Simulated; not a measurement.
# RhI3 monolayer in a perpendicular field

Wanted: the out-of-plane response of the RhI3 monolayer. A positive field points along +c.

Program: an electronic-structure code. Level of theory: plane-wave DFT, PBE-D3(BJ), built-in PAW. Results are calculated unless marked as measured.

**1. The structure**

The cell holds 8 atoms: 6 I and 2 Rh. Cell: a = 6.976 Å, b = 6.976 Å, c = 37.381 Å, α = 90.0°, β = 90.0°, γ = 120.0°. Vacuum lies along c.

**2. Relaxation**

The starting cell is a guess, so the in-plane lattice and the atoms are relaxed first, with the slab cut off from its images along the normal.

Input file input.yaml:

```yaml
crystal:
  lattice:
    - [6.9765, 0.0, 0.0]
    - [-3.48825, 6.0418262295, 0.0]
    - [0.0, 0.0, 37.381283998]
  atoms:
    - { symbol: I, position: [0.64, 0.0, 0.4574481711] }
    - { symbol: I, position: [0.0, 0.64, 0.4574481711] }
    - { symbol: I, position: [0.36, 0.36, 0.4574481711] }
    - { symbol: Rh, position: [0.3333333333, 0.6666666667, 0.5] }
    - { symbol: Rh, position: [0.6666666667, 0.3333333333, 0.5] }
    - { symbol: I, position: [0.36, 0.0, 0.5425518289] }
    - { symbol: I, position: [0.0, 0.36, 0.5425518289] }
    - { symbol: I, position: [0.64, 0.64, 0.5425518289] }
  periodic: [true, true, false]
kpoints:
  mp_grid: { grid: [6, 6, 1] }
hamiltonian:
  xc: pbe
  dispersion: d3bj
scf:
  occupations: { method: fermi_dirac, width: 0.05 }
  convergence: { dr2_threshold: 1.0e-09 }
relax:
  f_tol: 0.004
  max_steps: 90
  cell: {}
output:
  write_potential: true
  write_density: true
  volumetric_format: npy
```

Started as:

```sh
$ dft run input.yaml --threads 4 --pin off --max-ram 6144MiB --backend cpu --events-out ev --progress --plain --runs-dir out
```

Numbers of over 12 decimals in the logs are rounded to 6 here.

What it wrote:

```text
Warning: relax.cell: scf.convergence.dr2_threshold = 1e-9 eV is looser than the 4.60441597755e-10 eV advised for a relaxation that steers and ends on the stress (1e-10 eV for each atom of the cell: 8, times the square of relax.cell.stress_2d_tol = 0.05 N/m over 13.2 Å (the atoms' height at the walk's start and 5 Å past either face), 3.793e-2 GPa, over a crystal's default 0.05). What an SCF threshold leaves in a stress goes as its square root, and in the free energy as the threshold itself, and one threshold admits the most on a small cell: [figures from the program's tests cut] Set scf.convergence.dr2_threshold to 4.60441597755e-10 eV or tighter. [rest of the remark cut]
Engine: dft, aarch64-unknown-linux-gnu
Pseudopotentials: kind: paw
Pseudopotential: I, paw, valence charge 17, recommended cutoff 420 eV (normal), I.paw
Pseudopotential: Rh, paw, valence charge 17, recommended cutoff 420 eV (normal), Rh.paw
Functional definition: PBE
  parameter kappa = 0.804
  parameter beta = 0.066725
  exchange = pbe_x(kappa = kappa, mu = beta*pi^2/3)
  correlation = pbe_c(beta = beta)
Crystal: 8 atoms, lattice volume = 1575.651 Å³
Basis set: ecut = 420 eV, 30887 PW (Γ), exchange–correlation on 96×96×500 points (8 copies of the dense FFT grid, shifted against one another)
Bands: 82, of which v1, the nominal top of the filled ones, is band 68 counted from 1 (67 counted from 0)
Symmetry: 12 space group operations
Space group: P-31m (ITA 162), of the structure as read, at distance tolerance 1.2e-4 Å
k-points: 7 of 36
Non-local potential: I, projectors of the file, l = 0: 2, l = 1: 2, l = 2: 2, l = 3: 2
Non-local potential: Rh, projectors of the file, l = 0: 3, l = 1: 2, l = 2: 2, l = 3: 1
PAW form: soft (Blöchl's): semilocal exchange-correlation on the pseudo side does not see the compensation charge
PAW one-centre angular grid: I, 590 points (default); XC on 64 Gauss nodes
PAW one-centre angular grid: Rh, 590 points (default); XC on 64 Gauss nodes
Initial density: superposition of atomic densities (neutral atoms: chi_scale 0, normalization atom), corrected by the library's trained network
Initial wavefunctions: pseudopotential atomic-orbital guess
Functional: x = pbe(κ = 0.804, μ = 0.219515), c = pbe(β = 0.066725)
SCF iter   1: F=—  HF=-57887.276360 eV  |F-HF|=—  |Δ(HF+E_count)|=         —  Δρ=8.88e-4  dr2=7.66e-3  ethr=1.77e-3  ⟨swp⟩=13.3  Hψ=3249  notcnv=0  defer=16
preconditioner: auto → Resta (q_TF=auto, 1.814 Å⁻¹)  ε∞=1.7  [insulator: Δε(μ)=1.165 eV  Ē_g=8.702 eV  σ=0.050 eV  W_gap=1.00  n_scr=140 (ndim 8)  ℏωp=7.2 eV  f_vac=0.805  D(μ)=0.00/eV (n_scr^D=0)  ε∞_Penn≈1.7  vacuum switching on, ρ_ref=5.5e-3 e/Å³]
SCF iter   2: F=—  HF=-57887.266885 eV  |F-HF|=—  |Δ(HF+E_count)|=   9.47e-3  Δρ=4.05e-4  dr2=2.26e-3  ethr=5.63e-6  ⟨swp⟩=4.3  Hψ=1673  notcnv=0  defer=22
SCF iter   3: F=—  HF=-57887.268326 eV  |F-HF|=—  |Δ(HF+E_count)|=   1.44e-3  Δρ=4.00e-4  dr2=5.42e-3  ethr=1.66e-6  ⟨swp⟩=3.4  Hψ=1193  notcnv=0  defer=22  recentre
SCF iter   4: F=—  HF=-57887.267837 eV  |F-HF|=—  |Δ(HF+E_count)|=   4.89e-4  Δρ=1.86e-4  dr2=8.65e-4  ethr=1.66e-6  ⟨swp⟩=2.7  Hψ=765  notcnv=0  defer=22
SCF iter   5: F=—  HF=-57887.267797 eV  |F-HF|=—  |Δ(HF+E_count)|=   4.01e-5  Δρ=5.42e-5  dr2=8.51e-5  ethr=6.36e-7  ⟨swp⟩=3.0  Hψ=861  notcnv=0  defer=22
SCF iter   6: F=—  HF=-57887.267803 eV  |F-HF|=—  |Δ(HF+E_count)|=   6.87e-6  Δρ=2.03e-5  dr2=1.03e-5  ethr=6.25e-8  ⟨swp⟩=3.0  Hψ=870  notcnv=0  defer=22
SCF iter   7: F=—  HF=-57887.267641 eV  |F-HF|=—  |Δ(HF+E_count)|=   1.63e-4  Δρ=9.01e-6  dr2=2.82e-6  ethr=7.56e-9  ⟨swp⟩=2.3  Hψ=808  notcnv=0  defer=23
SCF iter   8: F=—  HF=-57887.267642 eV  |F-HF|=—  |Δ(HF+E_count)|=   1.20e-6  Δρ=3.14e-6  dr2=3.77e-7  ethr=2.07e-9  ⟨swp⟩=1.9  Hψ=687  notcnv=0  defer=23
SCF iter   9: F=—  HF=-57887.267642 eV  |F-HF|=—  |Δ(HF+E_count)|=   8.62e-8  Δρ=7.67e-7  dr2=2.18e-8  ethr=2.77e-10  ⟨swp⟩=2.3  Hψ=774  notcnv=0  defer=23
SCF iter  10: F=-57887.267642 eV  HF=-57887.267642 eV  |F-HF|=2.76e-10  |Δ(HF+E_count)|=   8.05e-9  Δρ=8.08e-8  dr2=1.72e-10  ethr=1.00e-12  ⟨swp⟩=10.0  Hψ=4363  notcnv=0
SCF 1 converged in 10 iterations: F = -57887.267642 eV  dr2 = 1.72e-10
  greatest PAW one-centre occupation: 1.000 electrons in one spin orbital (limit 2), on the Rh atom at site 4 (counted from 0), in its partial waves of l = 0
relax step   1: F+E_penalty+E_count = -57887.26764185 eV  Δ(F+E_penalty+E_count) = +0.000e0 eV  max|allowed force component| = 6.692e-1 eV/Å  Δτ_max = 0.0000 Å  P = -2.286 N/m  Ω = 1575.651 Å³  fix = [c, alpha, beta]  reactions: c +0.000 N/m  (10 SCF iters, accepted)
Crystal: 8 atoms, lattice volume = 1544.724 Å³
Basis set: ecut = 420 eV, 30197 PW (Γ), exchange–correlation on 96×96×500 points (8 copies of the dense FFT grid, shifted against one another)
Initial density: handed on by an earlier stage of this run
Initial wavefunctions: those handed on with the density
iter 1 solved again at ethr=1.15e-4 eV; its pass at ethr=3.10e-3 eV (dr2=1.56e-1 eV) is discarded
SCF iter   1: F=—  HF=-57887.384492 eV  |F-HF|=—  |Δ(HF+E_count)|=         —  Δρ=4.55e-3  dr2=1.57e-1  ethr=1.15e-4  ⟨swp⟩=6.4  Hψ=3708  notcnv=0  defer=1
preconditioner: auto → Resta (q_TF=auto, 1.820 Å⁻¹)  ε∞=1.6  [insulator: Δε(μ)=1.366 eV  Ē_g=9.100 eV  σ=0.050 eV  W_gap=1.00  n_scr=128 (ndim 8)  ℏωp=7.3 eV  f_vac=0.815  D(μ)=0.00/eV (n_scr^D=0)  ε∞_Penn≈1.6  vacuum switching on, ρ_ref=6.0e-3 e/Å³]
SCF iter   2: F=—  HF=-57887.367106 eV  |F-HF|=—  |Δ(HF+E_count)|=   1.74e-2  Δρ=2.43e-3  dr2=1.01e-1  ethr=1.15e-4  ⟨swp⟩=4.6  Hψ=1420  notcnv=0
SCF iter   3: F=—  HF=-57887.370327 eV  |F-HF|=—  |Δ(HF+E_count)|=   3.22e-3  Δρ=2.28e-3  dr2=1.18e-1  ethr=7.45e-5  ⟨swp⟩=3.9  Hψ=1390  notcnv=0  defer=1
SCF iter   4: F=—  HF=-57887.355868 eV  |F-HF|=—  |Δ(HF+E_count)|=   1.45e-2  Δρ=3.91e-4  dr2=1.52e-3  ethr=7.45e-5  ⟨swp⟩=2.9  Hψ=928  notcnv=0  defer=5
SCF iter   5: F=—  HF=-57887.355912 eV  |F-HF|=—  |Δ(HF+E_count)|=   4.46e-5  Δρ=1.22e-4  dr2=1.94e-4  ethr=1.12e-6  ⟨swp⟩=3.6  Hψ=1043  notcnv=0  defer=5
SCF iter   6: F=—  HF=-57887.355935 eV  |F-HF|=—  |Δ(HF+E_count)|=   2.31e-5  Δρ=3.18e-5  dr2=1.35e-5  ethr=1.43e-7  ⟨swp⟩=3.0  Hψ=1140  notcnv=0  defer=5
SCF iter   7: F=—  HF=-57887.355941 eV  |F-HF|=—  |Δ(HF+E_count)|=   5.78e-6  Δρ=1.05e-5  dr2=1.79e-6  ethr=9.96e-9  ⟨swp⟩=3.0  Hψ=942  notcnv=0  defer=5
SCF iter   8: F=—  HF=-57887.355796 eV  |F-HF|=—  |Δ(HF+E_count)|=   1.46e-4  Δρ=3.81e-6  dr2=1.78e-7  ethr=1.32e-9  ⟨swp⟩=4.0  Hψ=1277  notcnv=0  defer=8
[...]
SCF iter   4: F=—  HF=-57887.554243 eV  |F-HF|=—  |Δ(HF+E_count)|=   4.15e-3  Δρ=2.37e-4  dr2=4.74e-4  ethr=2.79e-5  ⟨swp⟩=2.9  Hψ=860  notcnv=0  defer=4
SCF iter   5: F=—  HF=-57887.554186 eV  |F-HF|=—  |Δ(HF+E_count)|=   5.69e-5  Δρ=6.77e-5  dr2=6.35e-5  ethr=3.48e-7  ⟨swp⟩=3.1  Hψ=973  notcnv=0  defer=5
SCF iter   6: F=—  HF=-57887.554133 eV  |F-HF|=—  |Δ(HF+E_count)|=   5.26e-5  Δρ=1.77e-5  dr2=3.86e-6  ethr=4.67e-8  ⟨swp⟩=3.0  Hψ=943  notcnv=0  defer=5
SCF iter   7: F=—  HF=-57887.553968 eV  |F-HF|=—  |Δ(HF+E_count)|=   1.65e-4  Δρ=4.88e-6  dr2=3.64e-7  ethr=2.84e-9  ⟨swp⟩=3.0  Hψ=942  notcnv=0  defer=5
SCF iter   8: F=—  HF=-57887.553969 eV  |F-HF|=—  |Δ(HF+E_count)|=   1.97e-7  Δρ=1.82e-6  dr2=4.46e-8  ethr=2.67e-10  ⟨swp⟩=3.4  Hψ=1181  notcnv=0  defer=5
SCF iter   9: F=—  HF=-57887.553969 eV  |F-HF|=—  |Δ(HF+E_count)|=   2.87e-8  Δρ=3.01e-7  dr2=1.02e-9  ethr=3.28e-11  ⟨swp⟩=2.9  Hψ=1156  notcnv=0  defer=5
SCF iter  10: F=-57887.553969 eV  HF=-57887.553969 eV  |F-HF|=5.02e-10  |Δ(HF+E_count)|=   5.14e-9  Δρ=5.61e-8  dr2=4.39e-11  ethr=1.00e-12  ⟨swp⟩=11.6  Hψ=3947  notcnv=0
SCF 3 converged in 10 iterations: F = -57887.553969 eV  dr2 = 4.39e-11
relax step   3: F+E_penalty+E_count = -57887.55396862 eV  Δ(F+E_penalty+E_count) = -1.982e-1 eV  max|allowed force component| = 6.392e-2 eV/Å  Δτ_max = 0.1062 Å  P = -0.681 N/m  Ω = 1526.626 Å³  energy of the carried Pulay correction = +1.546e-3 eV  fix = [c, alpha, beta]  reactions: c -0.000 N/m  (10 SCF iters, accepted)
[...]
relax step   4: F+E_penalty+E_count = -57887.56977152 eV  Δ(F+E_penalty+E_count) = -1.580e-2 eV  max|allowed force component| = 1.927e-2 eV/Å  Δτ_max = 0.0080 Å  P = -0.289 N/m  Ω = 1505.321 Å³  energy of the carried Pulay correction = +2.233e-3 eV  fix = [c, alpha, beta]  reactions: c -0.000 N/m  (8 SCF iters, accepted)
[...]
relax step   5: F+E_penalty+E_count = -57887.57379074 eV  Δ(F+E_penalty+E_count) = -4.019e-3 eV  max|allowed force component| = 3.395e-3 eV/Å  Δτ_max = 0.0078 Å  P = +0.017 N/m  Ω = 1488.038 Å³  energy of the carried Pulay correction = +2.798e-3 eV  fix = [c, alpha, beta]  reactions: c +0.000 N/m  (8 SCF iters, accepted)
Initial wavefunctions: pseudopotential atomic-orbital guess (no wavefunctions were taken with the density)
iter 1 solved again at ethr=1.91e-6 eV; its pass at ethr=3.10e-3 eV (dr2=2.60e-3 eV) is discarded
SCF iter   1: F=—  HF=-57887.571192 eV  |F-HF|=—  |Δ(HF+E_count)|=         —  Δρ=3.80e-5  dr2=3.41e-6  ethr=1.91e-6  ⟨swp⟩=6.6  Hψ=5222  notcnv=0
eigensolver tolerance schedule: the retry pair's looser diagonalisation over-reported the residual by 761.98 of it (diagonalisation noise at 0.89 of the residual, at the tolerance the schedule requests for it); recorded, not acted on — ethr = c·dr2/N_el stays at c = 1.0e-1
preconditioner: auto → Resta (q_TF=auto, 1.831 Å⁻¹)  ε∞=1.7  [insulator: Δε(μ)=1.283 eV  Ē_g=9.013 eV  σ=0.050 eV  W_gap=1.00  n_scr=122 (ndim 8)  ℏωp=7.5 eV  f_vac=0.808  D(μ)=0.00/eV (n_scr^D=0)  ε∞_Penn≈1.7  vacuum switching on, ρ_ref=5.9e-3 e/Å³]
SCF iter   2: F=—  HF=-57887.570780 eV  |F-HF|=—  |Δ(HF+E_count)|=   4.11e-4  Δρ=1.77e-5  dr2=1.27e-6  ethr=2.51e-9  ⟨swp⟩=4.9  Hψ=1651  notcnv=0
SCF iter   3: F=—  HF=-57887.570781 eV  |F-HF|=—  |Δ(HF+E_count)|=   1.01e-6  Δρ=1.23e-5  dr2=3.69e-6  ethr=9.37e-10  ⟨swp⟩=3.4  Hψ=1222  notcnv=0  recentre
SCF iter   4: F=—  HF=-57887.570781 eV  |F-HF|=—  |Δ(HF+E_count)|=   3.34e-7  Δρ=3.38e-6  dr2=4.68e-8  ethr=9.37e-10  ⟨swp⟩=2.7  Hψ=1097  notcnv=0
SCF iter   5: F=—  HF=-57887.570781 eV  |F-HF|=—  |Δ(HF+E_count)|=   3.63e-8  Δρ=7.59e-7  dr2=3.74e-9  ethr=3.44e-11  ⟨swp⟩=4.0  Hψ=1303  notcnv=0
SCF iter   6: F=-57887.570781 eV  HF=-57887.570781 eV  |F-HF|=4.07e-10  |Δ(HF+E_count)|=   3.03e-9  Δρ=2.22e-7  dr2=5.00e-10  ethr=1.00e-12  ⟨swp⟩=23.9  Hψ=5051  notcnv=0
SCF 6 converged in 6 iterations: F = -57887.570781 eV  dr2 = 5.00e-10
relax step   6: F+E_penalty+E_count = -57887.57078116 eV  Δ(F+E_penalty+E_count) = +3.010e-3 eV  max|allowed force component| = 3.540e-3 eV/Å  Δτ_max = 0.0000 Å  P = +0.019 N/m  Ω = 1488.038 Å³  fix = [c, alpha, beta]  reactions: c +0.000 N/m  stress off target by 1.86e-2 N/m on what of the cell is left free  SCF on the basis re-selected at this cell (its energy is not comparable with the rows above)  (6 SCF iters)
basis re-selected at this cell: Δ(F+E_penalty+E_count) = +3.010e-3 eV, ΔP = +0.002 N/m vs the last step (what re-selecting the basis moved, of the pressure what is left beyond the Pulay correction that the steps carried, after the strain that the cell walked since its last selection, with what the two solves' SCF thresholds leave and, on support functions, any second-order correction that the steps lacked; it is no m [...]
SCF converged after 6 iterations
Free energy (F): -57887.570781 eV
Harris-Foulkes:  -57887.570781 eV  (|F-HF|=4.07e-10)
Internal energy: -57887.570776 eV  (E = F + TS)
E sigma→0 (E₀):  -57887.570779 eV
Entropy (-TS):   -0.000005 eV (-0.001 meV/atom)
Fermi energy:    -4.882844 eV
--- Per-component energies (eV) ---
  E_band       = -4553.037769
  E_kinetic    = 2282.083706
  E_local      = -341756.707815  (includes V_loc(G=0)·N_el)
  E_nonlocal   = 166.212622
  E_hartree    = 169561.292635
  E_xc         = -1210.226945
  E_vxc        = -1326.034458  (∫ρ·V_xc dr)
  E_paw        = -36071.654851  (= ΣΔE_a)
  E_vpaw       = -3041.179091  (= ΣTr[D̂ρ^β])
  E_aug_tail   = 0.001687  (compensation charges beyond the density's cutoff)
  E_ewald      = 149143.573411
  E_disp       = -2.145228  (pairwise vdW)
  E_smearing   = -0.000005  (= −TS)
  E_closure    = 0.000000  (closes the sum)
  Σ components = -57887.570781   (vs F -57887.570781, Δ=0.00e0)
--- Forces (eV/Å), atoms counted from 1 ---
  atom   1  I      0.00135268     0.00000000    -0.00354040
  atom   2  I     -0.00067634     0.00117146    -0.00354040
  atom   3  I     -0.00067634    -0.00117146    -0.00354040
  atom   4  Rh     0.00000000    -0.00000000     0.00000000
  atom   5  Rh    -0.00000000     0.00000000     0.00000000
  atom   6  I     -0.00135268     0.00000000     0.00354040
  atom   7  I      0.00067634    -0.00117146     0.00354040
  atom   8  I      0.00067634     0.00117146     0.00354040
  max |Σ_I F_I| component: 1.73e-18 eV/Å
--- 2D stress c σ (N/m, compression-positive) ---
        0.018642      -0.000000       0.000000
       -0.000000       0.018642      -0.000000
        0.000000      -0.000000       0.000000
  P = ½ c Tr σ = 0.0186 N/m
--- Band table (eV; the first three rows and the last of 7) ---
  k-point 0: bands = [... 64 lower, -6.1578, -6.1578, -5.6108, -5.6108, -4.2410, -4.2410, -3.6422, -3.6422, ... 10 higher]
  k-point 1: bands = [... 64 lower, -6.0936, -6.0680, -5.6995, -5.5541, -4.2304, -4.1933, -3.8909, -3.7113, ... 10 higher]
  k-point 2: bands = [... 64 lower, -6.0954, -6.0377, -5.8076, -5.5241, -4.1996, -4.0999, -4.0489, -3.9060, ... 10 higher]
  k-point 6: bands = [... 64 lower, -5.9056, -5.9056, -5.6955, -5.6955, -4.1703, -4.0043, -4.0043, -3.7149, ... 10 higher]
  the weakly bound empty levels are not read free of the cell's end (no_gap_told)
--- Relaxed structure (5 steps of the walk, 5 accepted, 1 SCFs on fresh bases) ---
  F+E_penalty+E_count = -57887.57078116 eV   max|allowed force component| = 3.540e-3 eV/Å   (the final SCF, on the basis selected at the relaxed cell)
  cell:  # Å, volume = 1488.0383 Å³
    - [6.779765, 0, 0]
    - [-3.389882, 5.871449, 0]
    - [0, 0, 37.381283998]
  atoms:
    - { symbol: I, position: [0.647857, 0, 0.459461] }
    - { symbol: I, position: [0, 0.647857, 0.459461] }
    - { symbol: I, position: [0.352143, 0.352143, 0.459461] }
    - { symbol: Rh, position: [0.333333, 0.666667, 0.5] }
    - { symbol: Rh, position: [0.666667, 0.333333, 0.5] }
    - { symbol: I, position: [0.352143, 0, 0.540539] }
    - { symbol: I, position: [0, 0.352143, 0.540539] }
    - { symbol: I, position: [0.647857, 0.647857, 0.540539] }
```

It took 86 s on 4 threads of Arm Neoverse V1, shared host; peak memory 3 GiB; 5.7 min of CPU time.

The steps of the relaxation:

```csv
step,energy less that of the first step (eV),largest force component (eV/Å),volume (Å³)
1,0.0000,0.6692,1575.65
2,-0.0882,0.7079,1544.72
3,-0.2863,0.0639,1526.63
4,-0.3021,0.0193,1505.32
5,-0.3061,0.0034,1488.04
6*,-0.3031,0.0035,1488.04
```

Relaxation steps marked * repeat the geometry before them on a plane-wave basis chosen anew for their cell, so energy and pressure can jump there.

Forces are held to the 12 operations that the run works with; a distortion that breaks them can't arise in this run.

```csv
cell as run,before,after,change
a (Å),6.976,6.780,-2.8 %
b (Å),6.976,6.780,-2.8 %
```

The atoms that moved most (Å, along periodic axes as changes of fractional coordinates times the final cell, across vacuum about the mean position):

```csv
atom,dx,dy,dz,length
I8,0.027,0.046,-0.075,0.092
I7,0.027,-0.046,-0.075,0.092
I6,-0.053,0.000,-0.075,0.092
I2,-0.027,0.046,0.075,0.092
I1,0.053,0.000,0.075,0.092
I3,-0.027,-0.046,0.075,0.092
```

The lattice constant a goes from 6.976 to 6.780 Å.

(Continued in part 2 of 2.)

[Logs are printed without paths, hosts, clocks, repeated set-up lines and the standing remarks that a program may print on its own settings, such as how far it seeks lower states.]

[Hosts, paths, dates, database ids (printed as entryN), source tags and the programs' standing remarks are cut or masked in the printed files.]

[Maps of the electrostatic potential energy from the program leave out the sawtooth potential of an applied field or a dipole correction, so their vacuum need not be flat; planar profiles and work functions include it.]
